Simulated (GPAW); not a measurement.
# Work function of Mg/Ti(0001) at several levels

Aim: the work function of both faces of Mg/Ti(0001), and its spread over functionals and bases.

Calculated with GPAW 26.7.0; GPAW, PAW setups; slab in vacuum, relaxation, in the first sound run; inputs show where later runs differ.

### Step 1. The starting structure

The cell holds 5 atoms: 4 Ti and 1 Mg. Cell: a = 2.950 Å, b = 2.950 Å, c = 27.822 Å, α = 90.0°, β = 90.0°, γ = 60.0°. Vacuum lies along c.

### Step 2. Relaxation

The atoms are relaxed first, since the surface dipole, and with it the work function, follows the positions of the outer layers. The lowest 2 atoms are held at bulk positions and keep their forces.

run.py reads:

```python
import json
import numpy as np
from ase import Atoms
from ase.constraints import FixAtoms
from ase.optimize import BFGS
from gpaw import GPAW, PW

slab = Atoms(
    ['Ti', 'Ti', 'Ti', 'Ti', 'Mg'],
    positions=[
        [2.95000, 1.70318, 9.00000],
        [0.00000, 0.00000, 11.34230],
        [2.95000, 1.70318, 13.68460],
        [0.00000, 0.00000, 16.02690],
        [1.47500, 0.00000, 18.82210]],
    cell=[[2.95, 0.0, 0.0], [1.475, 2.55477, 0.0], [0.0, 0.0, 27.8221]],
    pbc=[True, True, False])

slab.calc = GPAW(mode=PW(400), xc='PBE', kpts={'size': (12, 12, 1), 'gamma': True},
                 occupations={'name': 'fermi-dirac', 'width': 0.1}, nbands='200%',
                 convergence={'density': 1e-05}, maxiter=200,
                 poissonsolver={'dipolelayer': 'xy'},
                 symmetry={'tolerance': 1e-3, 'extra_ids': [1, 1, 0, 0, 0]}, txt='slab.txt')
result = {}
slab.set_constraint(FixAtoms([0, 1]))
path = []
opt = BFGS(slab, maxstep=0.2)
opt.attach(lambda: path.append((slab.get_potential_energy(), slab.positions.tolist(), slab.get_forces().tolist())))
result['relaxed'] = bool(opt.run(fmax=0.03, steps=40))
result['path'] = path
energy = slab.get_potential_energy()
fermi = slab.calc.get_fermi_level()
v = slab.calc.get_electrostatic_potential().mean((0, 1)) - fermi
n = slab.calc.get_pseudo_density().mean((0, 1))
L = slab.cell[2, 2]
z = np.arange(len(v)) * L / len(v)
low, high = slab.positions[:, 2].min(), slab.positions[:, 2].max()
below, above = np.interp([low - 6.8, high + 6.8], z, v)
slopes = [np.interp(x, z, np.gradient(v, z)) for x in (low - 6.8, high + 6.8)]
eps = np.array([[slab.calc.get_eigenvalues(k, s) for k in range(len(slab.calc.get_ibz_k_points()))]
                for s in range(slab.calc.get_number_of_spins())]) - fermi
top, bottom = eps[eps < 0].max(), eps[eps > 0].min()
dipole = slab.get_dipole_moment()[2]
print(f'energy {energy:.4f} eV, Fermi level {fermi:.4f} eV, dipole {dipole:.5f} e A')
print(f'potential 6.8 A off the faces, from the Fermi level: lower {below:.4f} eV, upper {above:.4f} eV')
print(f'slope of the potential there: lower {slopes[0]:.5f}, upper {slopes[1]:.5f} eV/A')
print(f'nearest levels on the mesh: {top:.4f} and {bottom:.4f} eV')
print('magnetic moment', round(slab.get_magnetic_moment(), 3))
result.update(energy=energy, fermi=fermi, dipole=dipole, below=below, above=above, slopes=slopes, edges=[top, bottom],
              z=z.tolist(), v=v.tolist(), n=n.tolist(), positions=slab.positions.tolist(),
              forces=slab.get_forces(apply_constraint=False).tolist(), moments=slab.get_magnetic_moments().tolist())
json.dump(result, open('result.json', 'w'))
```

The run is started by

```console
> OMP_NUM_THREADS=1 OPENBLAS_NUM_THREADS=1 python run.py
```

The program printed:

```text
Step          Energy          fmax
BFGS:    0      -26.524751        0.465697
BFGS:    1      -26.528782        0.430784
BFGS:    2      -26.550646        0.224666
BFGS:    3      -26.552609        0.171690
BFGS:    4      -26.553392        0.163859
BFGS:    5      -26.559839        0.076943
BFGS:    6      -26.559969        0.060426
BFGS:    7      -26.560148        0.045001
BFGS:    8      -26.560553        0.052804
BFGS:    9      -26.562045        0.057997
BFGS:   10      -26.563641        0.081501
BFGS:   11      -26.564302        0.054200
BFGS:   12      -26.564577        0.025676
energy -26.4386 eV, Fermi level 0.8636 eV, dipole 0.00914 e A
potential 6.8 A off the faces, from the Fermi level: lower 4.4184 eV, upper 4.2010 eV
slope of the potential there: lower 0.00003, upper 0.00022 eV/A
nearest levels on the mesh: -0.0049 and 0.0097 eV
magnetic moment 0.0
```

Run time: 53 min. Hardware: 1 thread of Arm Neoverse V2, shared host; peak memory 0.38 GiB.

The steps of the relaxation:

```tsv
step	energy less that of the first step (eV)	largest force (eV/Å)
1	0.0000	0.4657
2	-0.0045	0.4308
3	-0.0319	0.2247
4	-0.0329	0.1717
5	-0.0336	0.1639
6	-0.0400	0.0769
7	-0.0402	0.0604
8	-0.0405	0.0450
9	-0.0410	0.0528
10	-0.0426	0.0580
11	-0.0443	0.0815
12	-0.0448	0.0542
13	-0.0449	0.0257
```

The atoms that moved most (Å):

```tsv
atom	dx	dy	dz	length
Mg5	0.000	0.037	-0.195	0.199
Ti4	0.000	-0.034	-0.072	0.079
Ti3	0.000	-0.002	0.044	0.045
```

The relaxed structure:

```
Ti Mg
1.0
     2.95000    0.00000    0.00000
     1.47500    2.55477    0.00000
     0.00000    0.00000   27.82210
Ti Mg
4 1
Direct
  0.66667 0.66667 0.32348
  0.00000 0.00000 0.40767
  0.66697 0.66605 0.49346
  0.00659 0.98682 0.57347
  0.49270 0.01459 0.66951
```

Numbers from this step:

```
dipole along the normal                    : 0.009139 e·Å
levels nearest the Fermi level on the mesh : -0.004872, 0.009673 eV from the Fermi level
upper work function                        : 4.201 eV
lower work function                        : 4.418 eV
```

The electrostatic potential energy of an electron (without an applied field's), less the Fermi level, planar mean oscillates, so the rows of the table below give means over windows of 2.37 Å about each position, cut where the curve ends. Its maxima inside the range that stand out by 2 % of the span (Å: eV): 10.2: -0.199, 12.6: -0.165, 14.8: -0.985, 17.3: 1.20. Its minima: 9.0: -19.6, 11.3: -19.5, 13.7: -19.4, 16.0: -19.5, 18.7: -12.1.

Electrostatic potential energy of an electron (without an applied field's), less the Fermi level, planar mean against z; means over each step:

```tsv
z (Å)	electrostatic potential energy of an electron (without an applied field's), less the Fermi level, planar mean (eV)
1.19	4.41
3.56	4.42
5.93	4.26
8.29	-6.63
10.67	-8.25
13.04	-8.13
15.41	-8.76
17.77	-4.13
20.14	1.17
22.52	4.18
24.89	4.20
27.25	4.21
```

The pseudo valence density, planar mean oscillates, so the rows of the table below give means over windows of 1 Å about each position, cut where the curve ends. Its maxima inside the range that stand out by 2 % of the span (Å: e/Å³): 9.1: 1.59, 11.3: 1.62, 13.8: 1.58, 15.9: 1.57, 18.5: 1.74. Its minima: 10.1: 0.193, 12.6: 0.181, 14.8: 0.212, 17.5: 0.114.

Table of pseudo valence density, planar mean by z; means over each step:

z (Å), pseudo valence density, planar mean (e/Å³) and a bar:
```
        4       0.00 
        5       0.00 
        6       0.00 
        7       0.02 
        8       0.19 #####
        9       1.17 ##############################
       10       0.28 #######
       11       0.96 #########################
       12       0.55 ##############
       13       0.48 ############
       14       1.03 ###########################
       15       0.33 #########
       16       1.16 ##############################
       17       0.20 #####
       18       0.45 ############
       19       0.81 #####################
       20       0.05 #
       21       0.01 
       22       0.00 
       23       0.00
```

The relaxation lowered the energy of the cell by 0.0449 eV (energies extrapolated to zero smearing; the optimiser's log prints free energies). The largest force left on a free atom is 0.026 eV/Å.

### Step 3. The slab's potential

With the geometry fixed, the planar mean of the potential gives the vacuum level on each side.

This step: GPAW, PAW setups; slab in vacuum (GPAW 26.7.0).

run.py: that of step 2 with these lines changed.

```diff
@@ -3,4 +3,2 @@
 from ase import Atoms
-from ase.constraints import FixAtoms
-from ase.optimize import BFGS
 from gpaw import GPAW, PW
@@ -12,5 +10,5 @@
         [0.00000, 0.00000, 11.34230],
-        [2.95000, 1.70318, 13.68460],
-        [0.00000, 0.00000, 16.02690],
-        [1.47500, 0.00000, 18.82210]],
+        [2.95000, 1.70161, 13.72908],
+        [0.00000, -0.03366, 15.95509],
+        [1.47500, 0.03728, 18.62712]],
     cell=[[2.95, 0.0, 0.0], [1.475, 2.55477, 0.0], [0.0, 0.0, 27.8221]],
@@ -22,10 +20,4 @@
                  poissonsolver={'dipolelayer': 'xy'},
-                 symmetry={'tolerance': 1e-3, 'extra_ids': [1, 1, 0, 0, 0]}, txt='slab.txt')
+                 symmetry={'tolerance': 1e-3}, txt='slab.txt')
 result = {}
-slab.set_constraint(FixAtoms([0, 1]))
-path = []
-opt = BFGS(slab, maxstep=0.2)
-opt.attach(lambda: path.append((slab.get_potential_energy(), slab.positions.tolist(), slab.get_forces().tolist())))
-result['relaxed'] = bool(opt.run(fmax=0.03, steps=40))
-result['path'] = path
 energy = slab.get_potential_energy()
```

The program printed:

```text
energy -26.4386 eV, Fermi level 0.8637 eV, dipole 0.00917 e A
potential 6.8 A off the faces, from the Fermi level: lower 4.4186 eV, upper 4.2006 eV
slope of the potential there: lower 0.00003, upper 0.00022 eV/A
nearest levels on the mesh: -0.0049 and 0.0097 eV
magnetic moment 0.0
```

Elapsed: 5.3 min, on 1 thread; peak memory 0.37 GiB.

This step gave:

- dipole along the normal: 0.009170 e·Å
- levels nearest the Fermi level on the mesh: -0.004931, 0.009734 eV from the Fermi level
- lower work function: 4.419 eV

The electrostatic potential energy of an electron (without an applied field's), less the Fermi level, planar mean oscillates, so the rows of the table below give means over windows of 2.37 Å about each position, cut where the curve ends. Its maxima inside the range that stand out by 2 % of the span (Å: eV): 10.2: -0.199, 12.6: -0.165, 14.8: -0.985, 17.3: 1.20. Its minima: 9.0: -19.6, 11.3: -19.5, 13.7: -19.4, 16.0: -19.5, 18.7: -12.1.

Table of electrostatic potential energy of an electron (without an applied field's), less the Fermi level, planar mean by z; means over each step:

(Unchanged from step 2.)

The pseudo valence density, planar mean oscillates, so the rows of the table below give means over windows of 1 Å about each position, cut where the curve ends. Its maxima inside the range that stand out by 2 % of the span (Å: e/Å³): 9.1: 1.59, 11.3: 1.62, 13.8: 1.58, 15.9: 1.57, 18.5: 1.74. Its minima: 10.1: 0.193, 12.6: 0.181, 14.8: 0.212, 17.5: 0.114.

Table of pseudo valence density, planar mean by z; means over each step:

```tsv
z (Å)	pseudo valence density, planar mean (e/Å³)
4	2.7e-5
5	2.7e-4
6	0.00247
7	0.0194
8	0.191
9	1.17
10	0.282
11	0.961
12	0.554
13	0.480
14	1.03
15	0.331
16	1.16
17	0.202
18	0.448
19	0.807
20	0.0452
21	0.00754
22	8.6e-4
23	8.7e-5
```

Force by atom:

```tsv
atom	x (eV/Å)	y (eV/Å)	z (eV/Å)	size
Ti1	0.000	0.001	0.579	0.579
Ti2	0.000	-0.006	-0.594	0.594
Ti3	0.000	-0.016	0.002	0.016
Ti4	0.000	-0.004	0.007	0.008
Mg5	0.000	0.025	0.005	0.026
```

The potential is flat to 2.2e-4 eV/Å where it is read, so the vacuum is wide enough.

### Step 4. OptPBE vdW: xc = "optPBE-vdW"

The same geometry under optPBE-vdW, to see how far the functional moves the levels against the vacuum (the van der Waals functionals take revPBE setups).

run.py: that of step 3 with these lines changed.

```diff
@@ -16,3 +16,3 @@
 
-slab.calc = GPAW(mode=PW(400), xc='PBE', kpts={'size': (12, 12, 1), 'gamma': True},
+slab.calc = GPAW(mode=PW(400), xc='optPBE-vdW', kpts={'size': (12, 12, 1), 'gamma': True},
                  occupations={'name': 'fermi-dirac', 'width': 0.1}, nbands='200%',
```

The program printed:

```text
energy -61.2299 eV, Fermi level 0.7896 eV, dipole 0.01130 e A
potential 6.8 A off the faces, from the Fermi level: lower 4.5606 eV, upper 4.2914 eV
slope of the potential there: lower 0.00001, upper 0.00026 eV/A
nearest levels on the mesh: -0.0032 and 0.0066 eV
magnetic moment 0.0
```

Wall time 5.7 min (1 thread); peak memory 0.51 GiB.

This step gave:

- dipole along the normal: 0.01130 e·Å
- levels nearest the Fermi level on the mesh: -0.003183, 0.006641 eV from the Fermi level
- upper work function: 4.291 eV
- lower work function: 4.561 eV

The electrostatic potential energy of an electron (without an applied field's), less the Fermi level, planar mean oscillates, so the rows of the table below give means over windows of 2.37 Å about each position, cut where the curve ends. Its maxima inside the range that stand out by 2 % of the span (Å: eV): 10.2: -0.224, 12.6: -0.175, 14.8: -1.00, 17.3: 1.17. Its minima: 9.0: -19.5, 11.3: -19.4, 13.7: -19.3, 16.0: -19.3, 18.7: -12.0.

The electrostatic potential energy of an electron (without an applied field's), less the Fermi level, planar mean by z; means over each step:

```tsv
z (Å)	electrostatic potential energy of an electron (without an applied field's), less the Fermi level, planar mean (eV)
1.19	4.55
3.56	4.56
5.93	4.38
8.29	-6.55
10.67	-8.21
13.04	-8.08
15.41	-8.71
17.77	-4.13
20.14	1.19
22.52	4.26
24.89	4.29
27.25	4.30
```

The pseudo valence density, planar mean oscillates, so the rows of the table below give means over windows of 1 Å about each position, cut where the curve ends. Its maxima inside the range that stand out by 2 % of the span (Å: e/Å³): 9.1: 1.59, 11.3: 1.62, 13.8: 1.58, 15.9: 1.58, 18.5: 1.74. Its minima: 10.1: 0.190, 12.6: 0.179, 14.8: 0.209, 17.5: 0.113.

Pseudo valence density, planar mean against z; means over each step:

```tsv
z (Å)	pseudo valence density, planar mean (e/Å³)
4	4.3e-5
5	3.4e-4
6	0.00264
7	0.0193
8	0.190
9	1.17
10	0.280
11	0.962
12	0.554
13	0.479
14	1.03
15	0.329
16	1.17
17	0.201
18	0.447
19	0.807
20	0.0448
21	0.00763
22	9.9e-4
23	1.3e-4
```

Force by atom:

```tsv
atom	x (eV/Å)	y (eV/Å)	z (eV/Å)	size
Ti1	0.000	0.001	0.516	0.516
Ti2	0.000	-0.007	-0.561	0.561
Ti3	0.000	-0.013	-0.027	0.030
Ti4	0.000	-0.006	0.031	0.031
Mg5	0.000	0.025	0.041	0.048
```

The upper face's work function is 4.291 eV, against 4.201 eV in the first plane-wave PBE run at this geometry.

### Step 5. Self-consistent run: xc = "vdW-DF2"

The same geometry under vdW-DF2, to see how far the functional moves the levels against the vacuum (the van der Waals functionals take revPBE setups).

run.py: that of step 4 with these lines changed.

```diff
@@ -16,3 +16,3 @@
 
-slab.calc = GPAW(mode=PW(400), xc='optPBE-vdW', kpts={'size': (12, 12, 1), 'gamma': True},
+slab.calc = GPAW(mode=PW(400), xc='vdW-DF2', kpts={'size': (12, 12, 1), 'gamma': True},
                  occupations={'name': 'fermi-dirac', 'width': 0.1}, nbands='200%',
```

The program printed:

```text
energy -207.2635 eV, Fermi level 0.7727 eV, dipole 0.01370 e A
potential 6.8 A off the faces, from the Fermi level: lower 4.6261 eV, upper 4.2994 eV
slope of the potential there: lower -0.00000, upper 0.00029 eV/A
nearest levels on the mesh: -0.0138 and 0.0082 eV
magnetic moment 0.0
```

The job ended after 6 min (1 thread; peak memory 0.52 GiB).

This step gave:

* dipole along the normal: 0.01370 e·Å
* levels nearest the Fermi level on the mesh: -0.01384, 0.008196 eV from the Fermi level
* upper work function: 4.299 eV
* lower work function: 4.626 eV

The upper face's work function is 4.299 eV, against 4.201 eV in the first plane-wave PBE run at this geometry.

### Step 6. Self-consistent run: xc = "RPBE"

The same geometry under RPBE, to see how far the functional moves the levels against the vacuum.

run.py: that of step 5 with these lines changed.

```diff
@@ -16,3 +16,3 @@
 
-slab.calc = GPAW(mode=PW(400), xc='vdW-DF2', kpts={'size': (12, 12, 1), 'gamma': True},
+slab.calc = GPAW(mode=PW(400), xc='RPBE', kpts={'size': (12, 12, 1), 'gamma': True},
                  occupations={'name': 'fermi-dirac', 'width': 0.1}, nbands='200%',
```

The program printed:

```text
energy -24.7573 eV, Fermi level 0.9591 eV, dipole 0.00712 e A
potential 6.8 A off the faces, from the Fermi level: lower 4.3091 eV, upper 4.1404 eV
slope of the potential there: lower 0.00002, upper 0.00021 eV/A
nearest levels on the mesh: -0.0248 and 0.0010 eV
magnetic moment 0.0
```

It took 5.6 min on 1 thread; peak memory 0.39 GiB.

Numbers from this step:

```yaml
dipole_along_the_normal: 0.007117 e·Å
levels_nearest_the_fermi_level_on_the_mesh: -0.02482, 0.001007 eV from the Fermi level
upper_work_function: 4.140 eV
lower_work_function: 4.309 eV
```

The electrostatic potential energy of an electron (without an applied field's), less the Fermi level, planar mean oscillates, so the rows of the table below give means over windows of 2.37 Å about each position, cut where the curve ends. Its maxima inside the range that stand out by 2 % of the span (Å: eV): 10.2: -0.304, 12.6: -0.276, 14.8: -1.09, 17.3: 1.11. Its minima: 9.0: -19.7, 11.3: -19.6, 13.7: -19.5, 16.0: -19.6, 18.7: -12.2.

Table of electrostatic potential energy of an electron (without an applied field's), less the Fermi level, planar mean by z; means over each step:

```tsv
z (Å)	electrostatic potential energy of an electron (without an applied field's), less the Fermi level, planar mean (eV)
1.19	4.30
3.56	4.31
5.93	4.15
8.29	-6.74
10.67	-8.36
13.04	-8.24
15.41	-8.87
17.77	-4.23
20.14	1.10
22.52	4.12
24.89	4.14
27.25	4.15
```

The upper face's work function is 4.140 eV, against 4.201 eV in the first plane-wave PBE run at this geometry.

### Step 7. Self-consistent run: xc = "revPBE"

The same geometry under revPBE, to see how far the functional moves the levels against the vacuum.

run.py: that of step 6 with these lines changed.

```diff
@@ -16,3 +16,3 @@
 
-slab.calc = GPAW(mode=PW(400), xc='RPBE', kpts={'size': (12, 12, 1), 'gamma': True},
+slab.calc = GPAW(mode=PW(400), xc='revPBE', kpts={'size': (12, 12, 1), 'gamma': True},
                  occupations={'name': 'fermi-dirac', 'width': 0.1}, nbands='200%',
```

The program printed:

```text
energy -25.0493 eV, Fermi level 0.9429 eV, dipole 0.00748 e A
potential 6.8 A off the faces, from the Fermi level: lower 4.3189 eV, upper 4.1413 eV
slope of the potential there: lower 0.00002, upper 0.00021 eV/A
nearest levels on the mesh: -0.0000 and 0.0094 eV
magnetic moment 0.0
```

It took 5.3 min on 1 thread; peak memory 0.39 GiB.

Numbers from this step:

- dipole along the normal: 0.007484 e·Å
- levels nearest the Fermi level on the mesh: -2.82e-5, 0.009430 eV from the Fermi level
- upper work function: 4.141 eV
- lower work function: 4.319 eV

The electrostatic potential energy of an electron (without an applied field's), less the Fermi level, planar mean oscillates, so the rows of the table below give means over windows of 2.37 Å about each position, cut where the curve ends. Its maxima inside the range that stand out by 2 % of the span (Å: eV): 10.2: -0.276, 12.6: -0.246, 14.8: -1.06, 17.3: 1.13. Its minima: 9.0: -19.7, 11.3: -19.6, 13.7: -19.5, 16.0: -19.5, 18.7: -12.1.

Electrostatic potential energy of an electron (without an applied field's), less the Fermi level, planar mean against z; means over each step:

z (Å), electrostatic potential energy of an electron (without an applied field's), less the Fermi level, planar mean (eV) and a bar from the least value:
```
     1.19        4.3 ##############################
     3.56        4.3 ##############################
     5.93        4.2 ##############################
     8.29       -6.7 #####
    10.67       -8.3 #
    13.04       -8.2 #
    15.41       -8.8 
    17.77       -4.2 ###########
    20.14        1.1 #######################
    22.52        4.1 ##############################
    24.89        4.1 ##############################
    27.25        4.1 ##############################
```

The upper face's work function is 4.141 eV, against 4.201 eV in the first plane-wave PBE run at this geometry.

[end of part 1 of 2]

[Logs are printed without paths, hosts, clocks, repeated set-up lines and the standing remarks that a program may print on its own settings, such as how far it seeks lower states.]

[Hosts, paths, dates, database ids (printed as entryN), source tags and the programs' standing remarks are cut or masked in the printed files.]
